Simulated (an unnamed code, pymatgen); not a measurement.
**What cell gives these lines?**

Radiation: neutrons of λ = 1 Å (absorption by B left out). One phase. It contains Y and B. Its calculated density is 4.08 g/cm³.

The pattern is calculated, not measured: kinematic powder neutron diffraction, constant wavelength, bound coherent scattering lengths of natural elements, Lorentz factor 1/(sin² θ cos θ), nuclear scattering alone (pymatgen; isotropic B of 0.35 Å² (Y) and 0.61 Å² (B)). In this Laue class inequivalent planes fall at the same angle; a line is named by one strong member, which may differ between radiations. Listed are lines of intensity 0.5 or more between 1° and 55°.

```tsv
2θ (°)	d (Å)	I
9.099	6.3034	25.6
17.983	3.1993	6.9
18.257	3.1517	10.1
18.746	3.0702	32.5
21.538	2.6760	100.0
27.867	2.0764	15.8
30.338	1.9108	46.1
30.947	1.8741	50.0
32.322	1.7964	12.0
35.637	1.6340	6.3
36.022	1.6171	1.7
36.167	1.6108	16.0
36.429	1.5996	8.9
36.998	1.5758	8.9
38.018	1.5351	32.2
38.431	1.5192	13.2
42.126	1.3912	6.9
43.888	1.3380	22.2
44.255	1.3274	1.0
46.733	1.2607	4.2
47.274	1.2471	2.4
47.905	1.2316	3.6
48.208	1.2243	1.8
48.529	1.2167	10.4
48.982	1.2061	30.6
49.800	1.1875	37.9
50.133	1.1802	7.8
53.179	1.1171	8.6
53.516	1.1106	10.2
54.666	1.0889	28.9
54.978	1.0832	0.7
```

Find the lattice, the cell and the symmetry.

The lines index on hexagonal axes, where 1/d² = 4(h² + hk + k²)/(3a²) + l²/c². Least squares over the listed lines gives 4/(3a²) = 0.094906 and 1/c² = 0.002796 Å⁻².

```
2θ (°)  1/d² obs     hkl  1/d² calc
 9.099   0.02517     003    0.02517
17.983   0.09770     101    0.09770
18.257   0.10068     006    0.10067
18.746   0.10609     012    0.10609
21.538   0.13965     104    0.13965
27.867   0.23193     107    0.23193
30.338   0.27388     018    0.27388
30.947   0.28471     110    0.28472
32.322   0.30989     113    0.30989
35.637   0.37455  1 0 10    0.37455
36.022   0.38242     021    0.38242
36.167   0.38540     116    0.38539
36.429   0.39081     202    0.39081
36.998   0.40269  0 0 12    0.40269
38.018   0.42437     024    0.42437
38.431   0.43329  0 1 11    0.43328
42.126   0.51666     027    0.51665
43.888   0.55861     208    0.55860
44.255   0.56752  1 0 13    0.56751
46.733   0.62920  0 0 15    0.62921
47.274   0.64301  0 1 14    0.64301
47.905   0.65928  0 2 10    0.65927
48.208   0.66714     211    0.66714
48.529   0.67552     122    0.67553
48.982   0.68741  1 1 12    0.68741
49.800   0.70908     214    0.70909
50.133   0.71798  2 0 11    0.71800
53.179   0.80137     217    0.80137
53.516   0.81080  1 0 16    0.81080
54.666   0.84332     128    0.84332
54.978   0.85222  0 2 13    0.85223
```

Cell: a = 3.7482 Å, c = 18.9101 Å; volume 230.1 Å³.

All indices obey -h+k+l=3n, so the lattice is rhombohedrally centred (R). The space group sets no further condition on zones or rows. Absences alone leave R3, R-3, R32, R3m and R-3m; intensities must choose among them.

The cell's mass is ρV/1.6605 = 566 u, which 3 × Y2B (188.62 u each) matches.

The pattern was computed from this structure, Y₂B, R-3m (no. 166):

```csv
site,atom,x,y,z
6c,Y,0,0,0.7421
3a,B,0,0,0
```

The structure is made up (other elements in a known structure type) and was relaxed with DFT (PBE) in that symmetry; it need not be stable.

What the underlying runs cost (Y2B), all on 4 threads of Arm Neoverse V2, shared host:

| program | run | level | atoms | k-mesh | cutoff | wall time |
| --- | --- | --- | --- | --- | --- | --- |
| pymatgen | neutron powder pattern | – | – | – | – | 1.1 s |
| unnamed code | cell relaxation | PBE | 3 | 9×9×9 | 420 eV | 11 s |

[Logs are printed without paths, hosts, clocks, repeated set-up lines and the standing remarks that a program may print on its own settings, such as how far it seeks lower states.]

[A formula made up here can match a known compound.]
